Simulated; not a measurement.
**SnSeS (1T monolayer): the gap up the ladder of methods**

Wanted: a ladder of band gaps for SnSeS (1T monolayer), cheapest first.

Main program and level: unnamed code; density functionals, hybrids and G0W0, plane waves, PAW.

### Step 1. The structure

The cell holds 3 atoms: 1 Sn, 1 S and 1 Se. Its edges and angles: a = 3.697 Å, b = 3.697 Å, c = 29.300 Å, α = 90.0°, β = 90.0°, γ = 120.0°. Vacuum lies along c.

The structure was relaxed with PBEsol-D3(BJ). The runs that relaxed it are not among those shown. The Coulomb interaction is cut off across the vacuum.

### Step 2. PBEsol on the 6×6×1 mesh

The cheap functional maps the bands first; the places of the edges decide which points the dearer methods must see.

This step: DFT, PBEsol, plane waves, PAW; PAW set soft_1.

File input.yaml:

```yaml
crystal:
  lattice:
    - [3.6969607494, 0.0, 0.0]
    - [-1.8484803747, 3.2016619258, 0.0]
    - [0.0, 0.0, 29.3]
  atoms:
    - { symbol: Sn, position: [0.0, 0.0, 0.5026077212] }
    - { symbol: S, position: [0.3333333333, 0.6666666667, 0.5523909744] }
    - { symbol: Se, position: [0.6666666667, 0.3333333333, 0.4476090256] }
  periodic: [true, true, false]
kpoints:
  mp_grid: { grid: [6, 6, 1] }
  band_path:
    path:
      - [0, 0, 0]
      - [0.5, 0, 0]
      - [0.3333333333333, 0.3333333333333, 0]
      - [0, 0, 0]
    npoints: 10
hamiltonian:
  xc: pbesol
  pseudopotentials: { kind: paw, paw: { folder: soft_1 }, xc_functional: pbe }
scf:
  occupations: { method: fermi_dirac, width: 0.02 }
  n_extra_bands: 5
output:
  eigenvalues: true
  write_density: true
  write_potential: true
  elf: true
  volumetric_format: npy
```

Started as:

```bash
dft run input.yaml --threads 8 --pin off --max-ram 17510MiB --backend cpu --events-out ev --progress --plain --runs-dir out
```

Numbers of over 12 decimals in the logs are rounded to 6 here.

Output:

```text
scf.n_extra_bands = 5 over 18 filled bands (N_el = 36.0): the run solves 23 bands
Engine: dft, aarch64-unknown-linux-gnu
Pseudopotentials: kind: paw
Pseudopotential: Sn, paw, valence charge 14, recommended cutoff 420 eV (normal), soft_1/Sn.paw
Pseudopotential: S, paw, valence charge 6, recommended cutoff 420 eV (normal), soft_1/S.paw
Pseudopotential: Se, paw, valence charge 16, recommended cutoff 420 eV (normal), soft_1/Se.paw
Functional definition: PBEsol
  exchange = pbesol_x
  correlation = pbesol_c
Crystal: 3 atoms, lattice volume = 346.807 Å³
Basis set: ecut = 420 eV, 6829 PW (Γ)
Bands: 23, of which v1, the nominal top of the filled ones, is band 18 counted from 1 (17 counted from 0)
Symmetry: 6 space group operations
Space group: P3m1 (ITA 156), of the structure as read, at distance tolerance 7.0e-5 Å
k-points: 7 of 36 (time reversal used)
Non-local potential: Sn, projectors of the file, l = 0: 2, l = 1: 2, l = 2: 2, l = 3: 1
Non-local potential: S, projectors of the file, l = 0: 2, l = 1: 2, l = 2: 1
Non-local potential: Se, projectors of the file, l = 0: 2, l = 1: 2, l = 2: 3, l = 3: 1
PAW form: soft (Blöchl's): semilocal exchange-correlation on the pseudo side does not see the compensation charge
PAW frozen core: Sn, regenerated for the run's functional, and the local potential with it (the file was generated under x = pbe(κ = 0.804, μ = 0.219515), c = pbe(β = 0.066725))
PAW frozen core: S, regenerated for the run's functional, and the local potential with it (the file was generated under x = pbe(κ = 0.804, μ = 0.219515), c = pbe(β = 0.066725))
PAW frozen core: Se, regenerated for the run's functional, and the local potential with it (the file was generated under x = pbe(κ = 0.804, μ = 0.219515), c = pbe(β = 0.066725))
PAW one-centre angular grid: Sn, 590 points (default); XC on 64 Gauss nodes
PAW one-centre angular grid: S, 110 points (default); XC on 64 Gauss nodes
PAW one-centre angular grid: Se, 590 points (default); XC on 64 Gauss nodes
Initial density: superposition of atomic densities (neutral atoms: chi_scale 0, normalization atom)
Initial wavefunctions: pseudopotential atomic-orbital guess
Functional: x = pbesol(κ = 0.804, μ = 0.123457), c = pbesol(β = 0.046)
SCF iter   1: F=—  HF=-12260.394046 eV  |F-HF|=—  |Δ(HF+E_count)|=         —  Δρ=1.57e-2  dr2=1.29e0  ethr=3.10e-3  ⟨swp⟩=17.4  Hψ=1447  notcnv=0
preconditioner: auto → none  [insulator: Δε(μ)=1.172 eV  Ē_g=15.852 eV  σ=0.020 eV  W_gap=1.00  n_scr=16 (ndim 8)  ℏωp=10.2 eV  f_vac=0.762  D(μ)=0.00/eV (n_scr^D=0)  ε∞_Penn≈1.4]
SCF iter   2: F=—  HF=-12260.118383 eV  |F-HF|=—  |Δ(HF+E_count)|=   2.76e-1  Δρ=8.18e-3  dr2=7.13e-1  ethr=3.10e-3  ⟨swp⟩=5.0  Hψ=431  notcnv=0  defer=7
SCF iter   3: F=—  HF=-12260.197619 eV  |F-HF|=—  |Δ(HF+E_count)|=   7.92e-2  Δρ=7.12e-3  dr2=1.74e0  ethr=1.98e-3  ⟨swp⟩=5.3  Hψ=317  notcnv=0  defer=7  recentre
SCF iter   4: F=—  HF=-12260.029787 eV  |F-HF|=—  |Δ(HF+E_count)|=   1.68e-1  Δρ=4.21e-3  dr2=1.88e-1  ethr=1.98e-3  ⟨swp⟩=4.4  Hψ=294  notcnv=0  defer=6
SCF iter   5: F=—  HF=-12260.008779 eV  |F-HF|=—  |Δ(HF+E_count)|=   2.10e-2  Δρ=1.78e-3  dr2=7.60e-3  ethr=5.22e-4  ⟨swp⟩=3.3  Hψ=261  notcnv=0  defer=6
SCF iter   6: F=—  HF=-12260.008030 eV  |F-HF|=—  |Δ(HF+E_count)|=   7.50e-4  Δρ=2.31e-4  dr2=2.30e-4  ethr=2.11e-5  ⟨swp⟩=3.4  Hψ=328  notcnv=0  defer=6
SCF iter   7: F=—  HF=-12260.008022 eV  |F-HF|=—  |Δ(HF+E_count)|=   7.90e-6  Δρ=8.21e-5  dr2=1.06e-5  ethr=6.39e-7  ⟨swp⟩=3.0  Hψ=288  notcnv=0  defer=6
SCF iter   8: F=—  HF=-12260.008007 eV  |F-HF|=—  |Δ(HF+E_count)|=   1.50e-5  Δρ=1.99e-5  dr2=2.43e-6  ethr=2.94e-8  ⟨swp⟩=3.3  Hψ=347  notcnv=0  defer=6
SCF iter   9: F=-12260.008006 eV  HF=-12260.008006 eV  |F-HF|=5.17e-9  |Δ(HF+E_count)|=   4.58e-7  Δρ=4.95e-6  dr2=5.33e-8  ethr=2.78e-10  ⟨swp⟩=13.4  Hψ=941  notcnv=0
SCF 1 converged in 9 iterations: F = -12260.008006 eV  dr2 = 5.33e-8
[...]
NSCF: frozen V_eff on 31 k-points
WARN: The output density's exchange-correlation potential varies sharply where the density is thin. Do not read a vacuum level from v_tot or v_xc, or from such a field of the output density. On a cell that repeats whose density bears no net charge and no dipole along the vacuum's axis use v_es (v_loc + v_h of the components); under efield.dipole_correction with no amplitude use v_es + v_field, which holds any externa [...]
SCF converged after 9 iterations
Free energy (F): -12260.008006 eV
Harris-Foulkes:  -12260.008006 eV  (|F-HF|=5.17e-9)
Internal energy: -12260.008006 eV  (E = F + TS)
E sigma→0 (E₀):  -12260.008006 eV
Fermi energy:    -5.645603 eV
--- Per-component energies (eV) ---
  E_band       = -980.390283
  E_kinetic    = 385.380309
  E_local      = -62340.012837  (includes V_loc(G=0)·N_el)
  E_nonlocal   = -170.927191
  E_hartree    = 30961.707637
  E_xc         = -296.535638
  E_vxc        = -252.460637  (∫ρ·V_xc dr)
  E_paw        = -6976.797226  (= ΣΔE_a)
  E_vpaw       = -525.779657  (= ΣTr[D̂ρ^β])
  E_aug_tail   = -0.000085  (compensation charges beyond the density's cutoff)
  E_ewald      = 26175.821784
  E_core_change = 1.355241  (= ΣΔE_core)
  E_smearing   = -0.000000  (= −TS)
  E_closure    = -0.000000  (closes the sum)
  Σ components = -12260.008006   (vs F -12260.008006, Δ=0.00e0)
--- Band table (eV; the first three rows and the last of 7) ---
  k-point 0: bands = [... 14 lower, -7.0471, -7.0471, -6.0781, -6.0781, -4.2634, -2.8130, -1.2580, -1.2580, ... 1 higher]
  k-point 1: bands = [... 14 lower, -7.5830, -7.4886, -7.2647, -6.1714, -3.6610, -2.0459, -0.9646 (-0.9646°), -0.6677, ... 1 higher]
  k-point 2: bands = [... 14 lower, -8.6083, -8.3516, -7.0431, -6.4390, -4.6533, -1.8075, -0.6120, -0.1124, ... 1 higher]
  k-point 6: bands = [... 14 lower, -9.9828, -9.7087, -7.2467, -7.0839, -4.0979, -0.7551, -0.6508, 0.7298, ... 1 higher]
  ° read free of the cell's end (the report's vacuum.weakly_bound_levels)
```

The job ended after 3.1 s (8 threads of Arm Neoverse V1, shared host; peak memory 0.72 GiB).

Numbers from this step:

```yaml
filled_bands: 18
gap: 0.8725 eV
valence_top_at: Γ
conduction_bottom_at: M
least_direct_gap: 1.368 eV
cell_height: 29.30 Å
thickness_between_outer_atoms: 3.070 Å
ionisation_potential_top_face: 6.234 eV
electron_affinity_top_face: 5.361 eV
```

The gap is indirect, with the least direct gap 0.50 eV higher.

### Step 3. PBEsol+SOC on the 6×6×1 mesh

Spin-orbit coupling can split or shift the edges; a non-collinear run measures by how much.

This step: DFT, PBEsol with spin-orbit coupling, plane waves, PAW; PAW set soft_1.

File input.yaml:

```yaml
crystal:
  lattice:
    - [3.6969607494, 0.0, 0.0]
    - [-1.8484803747, 3.2016619258, 0.0]
    - [0.0, 0.0, 29.3]
  atoms:
    - { symbol: Sn, position: [0.0, 0.0, 0.5026077212] }
    - { symbol: S, position: [0.3333333333, 0.6666666667, 0.5523909744] }
    - { symbol: Se, position: [0.6666666667, 0.3333333333, 0.4476090256] }
  periodic: [true, true, false]
kpoints:
  mp_grid: { grid: [6, 6, 1] }
  band_path:
    path: [[0.0, 0.0, 0.0], [0.5, 0.0, 0.0], [0.3333333333, 0.3333333333, 0.0]]
    npoints: 1
hamiltonian:
  xc: pbesol
  pseudopotentials: { kind: paw_fr, paw: { folder: soft_1 }, xc_functional: pbe }
scf:
  occupations: { method: fermi_dirac, width: 0.02 }
  n_extra_bands: 10
magnetization:
  noncollinear: true
  spin_orbit: true
output:
  eigenvalues: true
```

Output:

```text
[...]
non-collinear run that drives no moment, with spin-orbit: no starting moment large enough to seed its density (crystal.atoms[].spin), no starting occupations that ask for one, no magnetisation constraint and no magnetic field, so the semilocal B_xc is pinned to zero
Crystal: 3 atoms, lattice volume = 346.807 Å³
Basis set: ecut = 420 eV, 6829 PW (Γ)
Bands: 46, of which v1, the nominal top of the filled ones, is band 36 counted from 1 (35 counted from 0)
Symmetry: 6 space group operations + 6 with time reversal
[...]
k-points: 7 of 36 (time reversal used)
Projection manifold: j_resolved (fully-relativistic pseudo-atomic orbitals)
[...]
Magnetization: |M| = 0.0000 μB,  M = (+0.0000, +0.0000, +0.0000) μB
Absolute magnetization: 0.0000 μB (∫|m|)
  site 0: m = (+0.0000, +0.0000, +0.0000) μB, |m| = 0.0000 μB  (R = 1.07 Å)
  site 1: m = (+0.0000, +0.0000, +0.0000) μB, |m| = 0.0000 μB  (R = 1.07 Å)
  site 2: m = (+0.0000, +0.0000, +0.0000) μB, |m| = 0.0000 μB  (R = 1.10 Å)
Free energy (F): -12262.259854 eV
[...]
Internal energy: -12262.259854 eV  (E = F + TS)
E sigma→0 (E₀):  -12262.259854 eV
Fermi energy:    -5.575406 eV
[...]
--- Band table (eV; the first three rows and the last of 7) ---
  k-point 0: bands = [... 32 lower, -6.2147, -6.2147, -5.9331, -5.9331, -4.2519, -4.2519, -2.8524, -2.8524, ... 6 higher]
  k-point 1: bands = [... 32 lower, -7.2731, -7.2189, -6.1647, -6.1582, -3.6800, -3.6358, -2.1198, -2.0453, ... 6 higher]
  k-point 2: bands = [... 32 lower, -7.0529, -7.0494, -6.4293, -6.4273, -4.6640, -4.6312, -1.8451, -1.8060, ... 6 higher]
  k-point 6: bands = [... 32 lower, -7.3064, -7.2035, -7.0835, -7.0639, -4.1280, -4.0569, -0.8596, -0.7541, ... 6 higher]
  ° read free of the cell's end (the report's vacuum.weakly_bound_levels)
[key lines of the parts left out:]
SCF converged after 9 iterations
```

The job ended after 8.4 s (8 threads; peak memory 1.8 GiB; 61 s of CPU time).

This step gave:

```yaml
gap: 0.7374 eV
valence_top_at: Γ
conduction_bottom_at: M
least_direct_gap: 1.364 eV
cell_height: 29.30 Å
thickness_between_outer_atoms: 3.070 Å
ionisation_potential_top_face: 6.092 eV
electron_affinity_top_face: 5.354 eV
```

The gap stands −0.14 eV against PBEsol.

### Step 4. HSE06 on the 6×6×1 mesh

HSE06 mixes in a quarter of exact exchange at short range. Exchange couples all pairs of k points, which makes a full band path dear, so levels are read on the mesh and at chosen points.

This step: DFT, HSE06, plane waves, PAW; PAW set soft_1.

input.yaml, the sections that differ from step 3:

```yaml
hamiltonian:
  xc: hse06
  pseudopotentials: { kind: paw, paw: { folder: soft_1 } }
scf:
  occupations: { method: fixed }
  n_extra_bands: 5
# crystal, kpoints, output: as in step 3
# magnetization: removed
```

Output:

```text
[...]
davidson cushion auto → on  (no smearing: the cushion is to keep the highest requested band from converging to the state above it; pin scf.eigensolver.cushion to override)
Crystal: 3 atoms, lattice volume = 346.807 Å³
Basis set: ecut = 420 eV, 6829 PW (Γ)
Bands: 23, of which v1, the nominal top of the filled ones, is band 18 counted from 1 (17 counted from 0)
[... 1 set-up line as in the run before ...]
[...]
k-points: 7 of 36 (time reversal used)
[...]
k-point 0: bands = [... 14 lower, -7.7053, -7.7053, -6.6125, -6.6125, -3.9111, -2.3716, -0.7535, -0.7535, ... 1 higher]
  k-point 1: bands = [... 14 lower, -8.2747, -8.1454, -7.9158, -6.7154, -3.3021, -1.6146, -0.5187, -0.1121, ... 1 higher]
  k-point 2: bands = [... 14 lower, -9.3826, -9.1036, -7.7143, -7.0096, -4.3643, -1.3520, -0.1990, 0.4864, ... 1 higher]
  k-point 6: bands = [... 14 lower, -10.8738, -10.5569, -7.9293, -7.7144, -3.7693, -0.2754, -0.1333, 1.3828, ... 1 higher]
  the weakly bound empty levels are not read free of the cell's end (exact_exchange)
[key lines of the parts left out:]
Free energy (F): -12402.623617 eV
Fermi energy:    -6.612472 eV
```

Wall time 39 s (8 threads); peak memory 5 GiB; 4.6 min of CPU time.

Numbers from this step:

```
gap                             : 1.649 eV
valence top at                  : Γ
conduction bottom at            : M
least direct gap                : 2.195 eV
ionisation potential (top face) : 6.776 eV
electron affinity (top face)    : 5.128 eV
```

The gap stands +0.78 eV against PBEsol.

### Step 5. G0W0@PBEsol, 6×6×1 mesh, 511 empty bands, screening to 75 eV, PAW set soft_1 files

G0W0 replaces the xc potential by the self-energy, built once from these orbitals. Only a window of levels is corrected, while the sums run over the empty bands that the input names. This step takes PAW set soft_1 files.

This step: G0W0 on PBEsol, plane waves, PAW; PAW set soft_1.

File input.yaml:

```yaml
crystal:
  lattice:
    - [3.6969607494, 0.0, 0.0]
    - [-1.8484803747, 3.2016619258, 0.0]
    - [0.0, 0.0, 29.3]
  atoms:
    - { symbol: Sn, position: [0.0, 0.0, 0.5026077212] }
    - { symbol: S, position: [0.3333333333, 0.6666666667, 0.5523909744] }
    - { symbol: Se, position: [0.6666666667, 0.3333333333, 0.4476090256] }
  periodic: [true, true, false]
kpoints:
  mp_grid: { grid: [6, 6, 1] }
hamiltonian:
  xc: pbesol
  pseudopotentials: { kind: paw, paw: { folder: soft_1 }, xc_functional: pbe }
scf:
  occupations: { method: fixed }
  convergence: { dr2_threshold: 1.0e-10 }
gw:
  n_empty_bands: 511
  ecut_chi: 75.0
  qp_bands: [v2, c2]
  qp_kpoints: band_edges
  screening: { model: contour_deformation }
```

Output:

```text
[...]
Crystal: 3 atoms, lattice volume = 346.807 Å³
Basis set: ecut = 420 eV, 6829 PW (Γ)
Bands: 22, of which v1, the nominal top of the filled ones, is band 18 counted from 1 (17 counted from 0)
[... 1 set-up line as in the run before ...]
[...]
k-points: 7 of 36 (time reversal used)
[...]
1    20     -2.0458    -7.8837    -3.7617   -12.3088  0.7698    -1.3697    -1.3823  root
[...]
6    17     -7.2466   -17.3655     2.2604   -14.5318  0.6965    -7.8336    -7.8199  root
     6    18     -7.0838   -17.2334     1.9904   -14.6667  0.7098    -7.6737    -7.6601  root
     6    19     -4.0978   -11.0314    -3.2207   -14.9762  0.7381    -3.3548    -3.3737  root
     6    20     -0.7550    -7.8769    -4.0416   -12.5893  0.7517    -0.0657    -0.0843  root
[key lines of the parts left out:]
SCF converged after 12 iterations
Free energy (F): -12260.008006 eV
Fermi energy:    -6.078010 eV
```

Wall time 4.4 min (8 threads); peak memory 8.6 GiB.

This step gave:

```yaml
bands_summed: 529
plane_waves_in_the_screening_matrix: 539
g0w0_gap_on_the_mesh: 1.995 eV
k_of_the_valence_top: 0, 0, 0
k_of_the_conduction_bottom: 0, -0.5, 0
starting_gap_on_the_mesh: 0.8725 eV
least_direct_g0w0_gap_on_the_computed_points: 2.523 eV
```

The gap on the mesh goes from 0.87 eV to 2.00 eV, a correction of +1.12 eV. Between the two edge states, bare exchange in place of the xc potential would open the gap by 5.48 eV, and correlation takes back 4.36 eV.

### Step 6. Gap and cost by level

Times are wall times on 8 threads of Arm Neoverse V1, shared host, good to a factor of about two. G0W0 rows are gaps on the mesh, lowered by the amount that the mesh misses the start's edges, a rough step that assumes the same correction there, and left as they are where G0W0 moved an edge. Each GW time includes its own self-consistent start, and the row with a band path holds that path's cost.

```tsv
level	mesh	empty bands, cutoff	gap (eV)	least direct gap (eV)	time
PBEsol	6×6×1	-	0.87	1.37	3.1 s
PBEsol+SOC	6×6×1	-	0.74	1.36	8.4 s
HSE06	6×6×1	-	1.65	2.19	39 s
G0W0@PBEsol	6×6×1	511, 75 eV	2.00	-	4.4 min
```

### Step 7. What came out

| Item | Value |
| --- | --- |
| PBEsol | 0.87 eV |
| PBEsol+SOC | 0.74 eV |
| HSE06 | 1.65 eV |
| G0W0@PBEsol | 2.00 eV (529 bands) |
| how G0W0 is read | gap on the mesh, lowered by the amount that the mesh misses the start's edges, a rough step that assumes the same correction there |
| known limits | not at the basis limit; coarse mesh for a sheet; no spin-orbit coupling |

What this shows: No functional comes within 0.25 eV of G0W0@PBEsol. Of the functionals, HSE06 lies nearest G0W0@PBEsol (−0.35 eV), at 0.15 times its time. Spin-orbit coupling changes the PBEsol gap by −0.14 eV; only rows marked SOC hold it. Bands and cutoff are finite, so the gap is not at the basis limit. The miss can reach some tenths of an eV and take either sign; the mesh is an error of its own. The mesh in the plane is coarse for a sheet; gap and any exciton binding can still move on denser ones.

[Paths, hosts, dates, memory and timing lines, banners, echoed tables and standing remarks are left out of the program output.]

[Logs are printed without paths, hosts, clocks, repeated set-up lines and the standing remarks that a program may print on its own settings, such as how far it seeks lower states.]

[Runs of the session that timed out or met a known fault of the program may be left out.]

[Cells called generated may have been cut or substituted from an entry of the Crystallography Open Database or the Materials Project.]

[Hosts, paths, dates, database ids (printed as entryN), source tags and the programs' standing remarks are cut or masked in the printed files.]
